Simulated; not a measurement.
# From PBE to G0W0: WS2/WSe2 (heterobilayer), part 2 of 2

Aim: the quasiparticle gap of WS2/WSe2 (heterobilayer), starting from PBE.

PBE, then G0W0 on it, plane waves, PAW. Known limits of the many-body steps: not at the basis limit; coarse mesh for a sheet; no spin-orbit coupling.

So far. Step 3 (Bands along the symmetry lines): The gap is indirect, with the least direct gap 0.017 eV higher.

**4. One-shot GW**

Now the one-shot GW correction: screening in the RPA, then the self-energy of the levels asked for.

This step: G0W0 on PBE, plane waves, PAW.

File input.yaml:

```yaml
crystal:
  lattice:
    - [3.2190022178, 0.0, 0.0]
    - [-1.6095011089, 2.7877376955, 0.0]
    - [0.0, 0.0, 42.2]
  atoms:
    - { symbol: W, position: [0.3333333333, 0.6666666667, 0.4245745955] }
    - { symbol: S, position: [0.6666666667, 0.3333333333, 0.4613509029] }
    - { symbol: S, position: [0.6666666667, 0.3333333333, 0.3877223768] }
    - { symbol: W, position: [0.6666666667, 0.3333333333, 0.5717748791] }
    - { symbol: Se, position: [0.0, 0.0, 0.6122776232] }
    - { symbol: Se, position: [0.0, 0.0, 0.5313146296] }
  periodic: [true, true, false]
kpoints:
  mp_grid: { grid: [9, 9, 1] }
hamiltonian:
  xc: pbe
  pseudopotentials: { kind: paw, paw: { folder: "./paw" } }
scf:
  occupations: { method: fixed }
  convergence: { dr2_threshold: 1.0e-10 }
gw:
  n_empty_bands: 734
  ecut_chi: 90.0
  qp_bands: [v2, c2]
  qp_kpoints: band_edges
  screening: { model: contour_deformation }
```

Started as:

```console
$ dft run input.yaml --threads 3 --pin off --max-ram 92160MiB --backend cuda --events-out ev --progress --plain --runs-dir out --devices 1 --max-vram 13GiB
```

Numbers of over 12 decimals in the logs are rounded to 6 here.

The program printed:

```text
GPUs: using 1 of 1 available (devices: 1).
[...]
GPU FFT provider: cuFFT
GPU libraries: cuBLAS 13.8.2, cuFFT 12.4.0, cuSOLVER 12.3.4
Crystal: 6 atoms, lattice volume = 378.692 Å³
Basis set: ecut = 420 eV, 7521 PW (Γ)
Bands: 44, of which v1, the nominal top of the filled ones, is band 36 counted from 1 (35 counted from 0)
Symmetry: 6 space group operations
[...]
k-points: 12 of 81 (time reversal used)
[...]
GPU buffer pool allocated for 165888 grid points (all kernels)
[...]
SCF iter   1: F=—  HF=-33518.855689 eV  |F-HF|=—  |Δ(HF+E_count)|=         —  Δρ=2.24e-2  dr2=2.64e0  ethr=3.10e-3  ⟨swp⟩=6.9  Hψ=2572  notcnv=0  defer=62
[...]
SCF iter  16: F=-33518.143309 eV  HF=-33518.143309 eV  |F-HF|=3.27e-10  |Δ(HF+E_count)|=  2.11e-10  Δρ=4.94e-8  dr2=4.17e-11  ethr=1.00e-12  ⟨swp⟩=19.1  Hψ=2846  notcnv=0
SCF 1 converged in 16 iterations: F = -33518.143309 eV  dr2 = 4.17e-11
[...]
the band table was solved once the SCF had ended and its energy, with any forces and stress, was formed, with the checks that follow a solve (3035 applications of the Hamiltonian). They found nothing against the state; the energy, forces and stress were not computed again (output.eigenvalues in the input reference)
[...]
G₀W₀ screening: q 1/12
[... further progress lines ...]
[...]
SCF converged after 16 iterations
Free energy (F): -33518.143309 eV
[...]
Internal energy: -33518.143309 eV  (E = F + TS)
E sigma→0 (E₀):  -33518.143309 eV
Fermi energy:    -5.061708 eV
[...]
--- Band table (eV; the first three rows and the last of 12) ---
  k-point 0: bands = [... 32 lower, -6.0508, -6.0508, -5.8560, -5.0617, -2.8991, -2.8991, -2.6978, -2.6978, ... 4 higher]
  k-point 1: bands = [... 32 lower, -6.3775, -6.1662, -5.8776, -5.3373, -3.0351, -2.9628, -2.8708, -2.5487, ... 4 higher]
  k-point 2: bands = [... 32 lower, -6.6624, -6.5377, -6.2764, -6.0081, -3.4464, -3.1570, -3.0294, -2.6450, ... 4 higher]
  k-point 11: bands = [... 32 lower, -7.8805, -7.6704, -5.6915, -5.0783, -4.0345, -3.1124, -2.5097, -2.3506, ... 4 higher]
--- G₀W₀: contour deformation, 7 samples at zero and on the imaginary axis and 2 off it, 81 q-points, 734 empty bands' worth ---
  eigenvalues of the whole cell's RPA ε∞ on this k-mesh (on a slab, of 1 + 4πα/V) = 1.2497, 5.0228, 5.0228; static W/v taken at q = 0 is 0.372200
  gw.qp_kpoints: band_edges: 9 of 12 stored k-points solved, in 1 pass; an edge of the gap read off the rows below is read off those points alone
    valence top: of the k-points left out ik 7 came nearest to being solved in a further pass, in band 36 (counted from 1, as in the quasiparticle table): it holds the edge there only if its correction is more favourable than any solved in that band by at least 0.641 eV; those differ by 0.212 eV
    conduction bottom: of the k-points left out ik 2 came nearest to being solved in a further pass, in band 37 (counted from 1, as in the quasiparticle table): it holds the edge there only if its correction is more favourable than any solved in that band by at least 0.505 eV; those differ by 0.170 eV
    ik  band        ε_KS         Σx   Σc(E_QP)       V_xc       Z   E_QP_lin       E_QP  E_QP is
     0    35     -5.8560   -18.1617     0.9545   -16.9309  0.7379    -6.1338    -6.1322  root
     0    36     -5.0617   -19.0907     0.5846   -18.3103  0.7450    -5.2581    -5.2575  root
     0    37     -2.8991   -13.6353    -4.0560   -18.2244  0.7417    -2.3589    -2.3660  root
     0    38     -2.8991   -13.6353    -4.0560   -18.2244  0.7417    -2.3589    -2.3660  root
     1    35     -5.8776   -18.4353     0.9837   -17.1838  0.7379    -6.1470    -6.1454  root
     1    36     -5.3373   -19.1130     0.7508   -18.1535  0.7440    -5.5467    -5.5460  root
     1    37     -3.0351   -13.3529    -3.9112   -17.7352  0.7378    -2.5584    -2.5639  root
     1    38     -2.9628   -13.7761    -4.0308   -18.3001  0.7423    -2.4638    -2.4696  root
     3    35     -6.4372   -18.4497     1.3635   -16.8030  0.7309    -6.7224    -6.7203  root
     3    36     -6.0307   -18.9956     1.5835   -17.0463  0.7470    -6.3995    -6.3965  root
     3    37     -3.2143   -15.2842    -4.1297   -19.9120  0.7310    -2.7098    -2.7162  root
     3    38     -3.2094   -13.7981    -3.9554   -18.1521  0.7404    -2.8070    -2.8107  root
     4    35     -6.2398   -17.9024     1.4204   -16.1149  0.7432    -6.6108    -6.6069  root
     4    36     -5.7895   -18.4045     1.5728   -16.4241  0.7537    -6.2007    -6.1972  root
     4    37     -3.0337   -16.3327    -4.4537   -21.3163  0.7246    -2.4956    -2.5038  root
     4    38     -2.6571   -15.1213    -4.5037   -20.0852  0.7199    -2.1892    -2.1970  root
     6    35     -6.5255   -18.9582     1.5112   -17.1214  0.7370    -6.8534    -6.8510  root
     6    36     -5.8877   -19.3261     1.2093   -17.8580  0.7388    -6.1479    -6.1464  root
     6    37     -3.6458   -13.3959    -3.5916   -17.3568  0.7489    -3.2738    -3.2765  root
     6    38     -3.3391   -13.9202    -3.8137   -18.1523  0.7430    -2.9169    -2.9208  root
     8    35     -6.2648   -18.5566     1.1270   -17.1504  0.7408    -6.5458    -6.5440  root
     8    36     -5.5462   -18.0717     1.0759   -16.6690  0.7489    -5.8751    -5.8730  root
     8    37     -3.1022   -16.3036    -4.2605   -21.0642  0.7251    -2.5950    -2.6022  root
     8    38     -2.5140   -15.7033    -4.4132   -20.5681  0.7220    -2.0563    -2.0625  root
     9    35     -6.4434   -19.2684     1.1555   -17.8829  0.7329    -6.6744    -6.6734  root
     9    36     -5.6986   -18.8353     1.0057   -17.5805  0.7396    -5.9489    -5.9477  root
     9    37     -3.5481   -13.6472    -3.6088   -17.6186  0.7482    -3.1829    -3.1855  root
     9    38     -3.0322   -13.8071    -3.7763   -17.9713  0.7418    -2.6408    -2.6443  root
    10    35     -6.0699   -18.8240     0.7403   -17.8751  0.7392    -6.2792    -6.2785  root
    10    36     -5.3999   -18.3055     0.7236   -17.3358  0.7440    -5.6471    -5.6460  root
    10    37     -3.4896   -15.8552    -3.8061   -20.1175  0.7341    -3.0285    -3.0334  root
    10    38     -2.8584   -15.1398    -3.9082   -19.4483  0.7381    -2.4539    -2.4581  root
    11    35     -5.6915   -18.8504     0.3884   -18.2847  0.7427    -5.8692    -5.8687  root
    11    36     -5.0783   -18.3621     0.4629   -17.6792  0.7454    -5.2990    -5.2983  root
    11    37     -4.0345   -15.7691    -3.4763   -19.6910  0.7422    -3.5852    -3.5889  root
    11    38     -3.1124   -15.7440    -3.7927   -19.9567  0.7396    -2.6888    -2.6924  root
```

Elapsed: 3.1 min, on 1 × NVIDIA H100 80GB HBM3 (shared by 6 runs) with 3 threads of AMD EPYC 7R13 (Zen 3), shared host; peak memory 3.7 GiB.

Numbers from this step:

```yaml
bands_summed: 770
plane_waves_in_the_screening_matrix: 791
q_points_in_the_mesh: 81
g0w0_gap_on_the_mesh: 1.669 eV
k_of_the_valence_top: 0, 0, 0
k_of_the_conduction_bottom: 0.3333, 0.3333, 0
starting_gap_on_the_mesh: 1.027 eV
z_at_the_valence_top: 0.7450
z_at_the_conduction_bottom: 0.7422
least_direct_g0w0_gap_on_the_computed_points: 1.709 eV
```

The gap on the mesh goes from 1.03 eV to 1.67 eV, a correction of +0.64 eV. Between the two edge states, bare exchange in place of the xc potential would open the gap by 4.70 eV, and correlation takes back 4.06 eV.

Limits: finite bands, cutoff and mesh; coarse mesh for a sheet; no spin-orbit coupling. v1 is the top filled band, c1 the lowest empty one. Levels before and after the correction, in eV, zero at the valence-band top of each column:

```
           conduction bottom  valence top
Kohn-Sham               1.03         0.00
     G0W0               1.67         0.00
```

```
                        level  occupation  energy (eV)
Kohn-Sham                Γ v2           2       -0.794
Kohn-Sham                Γ v1           2        0.000
Kohn-Sham             Γ c1-c2           0        2.163
Kohn-Sham  (0.333 0.333 0) v2           2       -0.630
Kohn-Sham  (0.333 0.333 0) v1           2       -0.017
Kohn-Sham  (0.333 0.333 0) c1           0        1.027
Kohn-Sham  (0.333 0.333 0) c2           0        1.949
     G0W0                Γ v2           2       -0.875
     G0W0                Γ v1           2        0.000
     G0W0             Γ c1-c2           0        2.891
     G0W0  (0.333 0.333 0) v2           2       -0.611
     G0W0  (0.333 0.333 0) v1           2       -0.041
     G0W0  (0.333 0.333 0) c1           0        1.669
     G0W0  (0.333 0.333 0) c2           0        2.565
```

How the two edges are built up, in eV (the quasiparticle level is the starting level plus Σx plus Σc less Vxc):

| run | edge | start | Σx | Σc | Vxc | Z | QP |
| --- | --- | --- | --- | --- | --- | --- | --- |
| G0W0 | valence top | -5.06 | -19.09 | 0.58 | -18.31 | 0.74 | -5.26 |
| G0W0 | conduction bottom | -4.03 | -15.77 | -3.48 | -19.69 | 0.74 | -3.59 |

**5. What spin-orbit coupling does to the gap**

The many-body steps leave out spin-orbit coupling, so its effect is taken from a two-component run, with twice the bands.

This step: DFT, PBE with spin-orbit coupling, plane waves, PAW.

Changes to input.yaml since step 4:

```diff
@@ -15,13 +15,17 @@
   mp_grid: { grid: [9, 9, 1] }
+  band_path:
+    path: [[0.0, 0.0, 0.0], [0.5, 0.0, 0.0], [0.3333333333, 0.3333333333, 0.0]]
+    npoints: 1
 hamiltonian:
   xc: pbe
-  pseudopotentials: { kind: paw, paw: { folder: "./paw" } }
+  pseudopotentials: { kind: paw_fr, paw: { folder: "./paw" } }
 scf:
-  occupations: { method: fixed }
-  convergence: { dr2_threshold: 1.0e-10 }
-gw:
-  n_empty_bands: 734
-  ecut_chi: 90.0
-  qp_bands: [v2, c2]
-  qp_kpoints: band_edges
-  screening: { model: contour_deformation }
+  occupations: { method: fermi_dirac, width: 0.02 }
+  n_extra_bands: 12
+magnetization:
+  noncollinear: true
+  spin_orbit: true
+output:
+  eigenvalues: true
+  forces: true
+  stress: true
```

The program printed:

```text
[...]
GPUs: using 1 of 1 available (devices: 1).
[...]
non-collinear run that drives no moment, with spin-orbit: no starting moment large enough to seed its density (crystal.atoms[].spin), no starting occupations that ask for one, no magnetisation constraint and no magnetic field, so the semilocal B_xc is pinned to zero
[...]
GPU FFT provider: cuFFT
GPU libraries: cuBLAS 13.8.2, cuFFT 12.4.0, cuSOLVER 12.3.4
Crystal: 6 atoms, lattice volume = 378.692 Å³
Basis set: ecut = 420 eV, 7521 PW (Γ), exchange–correlation on 48×48×576 points (8 copies of the dense FFT grid, shifted against one another)
Bands: 84, of which v1, the nominal top of the filled ones, is band 72 counted from 1 (71 counted from 0)
Symmetry: 6 space group operations + 6 with time reversal
[...]
k-points: 12 of 81 (time reversal used)
Projection manifold: j_resolved (fully-relativistic pseudo-atomic orbitals)
[...]
GPU buffer pool allocated for 165888 grid points (all kernels)
[...]
SCF iter   1: F=—  HF=-33568.476580 eV  |F-HF|=—  |Δ(HF+E_count)|=         —  Δρ=2.30e-2  dr2=2.74e0  dr2_m=0.00e0 (ungated)  ethr=3.10e-3  |M|=0.00e0 ∫|m|=0.00e0 μB  |m|>n=0.0e0 m-floor=0.0e0 τ_xc=0.0e0  β_m=0.30  ⟨swp⟩=12.0  Hψ=6569  notcnv=0
[...]
spin=Noncollinear: Resta preconditioning applied to the charge; magnetization (m_x, m_y, m_z) channels mix plain (no charge-response kernel on spin).
[...]
Absolute magnetization: 0.0000 μB (∫|m|)
  site 0: m = (+0.0000, +0.0000, +0.0000) μB, |m| = 0.0000 μB  (R = 1.00 Å)
  site 1: m = (+0.0000, +0.0000, +0.0000) μB, |m| = 0.0000 μB  (R = 1.00 Å)
  site 2: m = (+0.0000, +0.0000, +0.0000) μB, |m| = 0.0000 μB  (R = 1.00 Å)
  site 3: m = (+0.0000, +0.0000, +0.0000) μB, |m| = 0.0000 μB  (R = 1.04 Å)
  site 4: m = (+0.0000, +0.0000, +0.0000) μB, |m| = 0.0000 μB  (R = 1.04 Å)
  site 5: m = (+0.0000, +0.0000, +0.0000) μB, |m| = 0.0000 μB  (R = 1.04 Å)
Free energy (F): -33567.716688 eV
[...]
Internal energy: -33567.716688 eV  (E = F + TS)
E sigma→0 (E₀):  -33567.716688 eV
Fermi energy:    -4.459608 eV
[...]
--- Forces (eV/Å), atoms counted from 1 ---
  atom   1  W     -0.00000000    -0.00000000    -0.08956224
  atom   2  S     -0.00000000     0.00000000    -0.02253263
  atom   3  S      0.00000000     0.00000000    -0.11366453
  atom   4  W     -0.00000000    -0.00000000     0.07921618
  atom   5  Se     0.00000000     0.00000000     0.14392569
  atom   6  Se     0.00000000     0.00000000     0.00260157
  max |Σ_I F_I| component: 1.60e-5 eV/Å
--- 2D stress c σ (N/m, compression-positive) ---
        4.280031       0.000000       0.000000
        0.000000       4.280031       0.000000
        0.000000       0.000000       0.000000
  P = ½ c Tr σ = 4.2800 N/m
--- Band table (eV; the first three rows and the last of 12) ---
  k-point 0: bands = [... 68 lower, -5.7473, -5.7473, -5.0191, -5.0191, -2.9682, -2.9682, -2.9184, -2.9184, ... 8 higher]
  k-point 1: bands = [... 68 lower, -5.8312, -5.7880, -5.3228, -5.2766, -3.1682, -3.1177, -2.9324, -2.8916, ... 8 higher]
  k-point 2: bands = [... 68 lower, -6.2507, -6.2503, -5.9532, -5.9443, -3.4855, -3.4849, -3.1909, -3.1604, ... 8 higher]
  k-point 11: bands = [... 68 lower, -5.8976, -5.4614, -5.2789, -4.8562, -4.0573, -4.0351, -3.2117, -3.1221, ... 8 higher]
[key lines of the parts left out:]
SCF converged after 12 iterations
Magnetization: |M| = 0.0000 μB,  M = (+0.0000, +0.0000, +0.0000) μB
```

It took 24 s on 1 × NVIDIA H100 80GB HBM3 (shared by 6 runs) with 3 threads; peak memory 1.2 GiB.

This step gave:

- gap: 0.7989 eV
- valence top at: K
- conduction bottom at: K
- least direct gap: 0.7989 eV
- cell height: 42.2 Å
- thickness between outer atoms: 9.476 Å
- ionisation potential (top face): 4.765 eV
- electron affinity (top face): 3.966 eV

The gap stands −0.23 eV against PBE, and the valence top moves to (0.333, 0.333, 0.000).

With spin-orbit coupling the PBE gap goes from 1.027 eV to 0.799 eV, a change of −0.228 eV, read at the same corners and edge points and on the mesh. Added to the G0W0 gap, 1.669 eV, it gives 1.440 eV.

**6. Results**

```yaml
pbe_gap: 1.03 eV, indirect (only 17 meV under the direct gap)
g0w0_gap_on_the_mesh: 1.67 eV, from k = Γ to k = (0.333, 0.333, 0.000)
with_the_spin_orbit_change: 1.44 eV
gw_settings: 9×9×1 mesh, 734 empty bands, screening to 90 eV
known_limits: not at the basis limit; coarse mesh for a sheet
```

The correction moves the gap on the mesh from 1.03 eV to 1.67 eV (+0.64 eV): the valence edge shifts by −0.20 eV and the conduction edge by +0.45 eV on the run's own scale; in a sheet such absolute shifts are far from their band limit. Z is 0.74 and 0.74 at the edges, as usual for well-defined quasiparticles. The GW step took 3.1 min, about 9.0 times the 21 s of the PBE step. The run is at finite bands, cutoff and mesh; with a second rung (340 bands and 50 eV gave 1.65 eV, 770 bands and 90 eV 1.67 eV), a line in one over the bands estimates the limit at 1.68 eV on this mesh. The coupling also moves a band edge to another k point, so its change of the gap does not carry over to G0W0 exactly. The mesh in the plane is coarse for a sheet; gap and any exciton binding can still move on denser ones.

[Paths, hosts, dates, memory and timing lines, banners, echoed tables and standing remarks are left out of the program output.]

[Logs are printed without paths, hosts, clocks, repeated set-up lines and the standing remarks that a program may print on its own settings, such as how far it seeks lower states.]

[Runs of the session that timed out or met a known fault of the program may be left out.]

[Cells called generated may have been cut or substituted from an entry of the Crystallography Open Database or the Materials Project.]

[Hosts, paths, dates, database ids (printed as entryN), source tags and the programs' standing remarks are cut or masked in the printed files.]
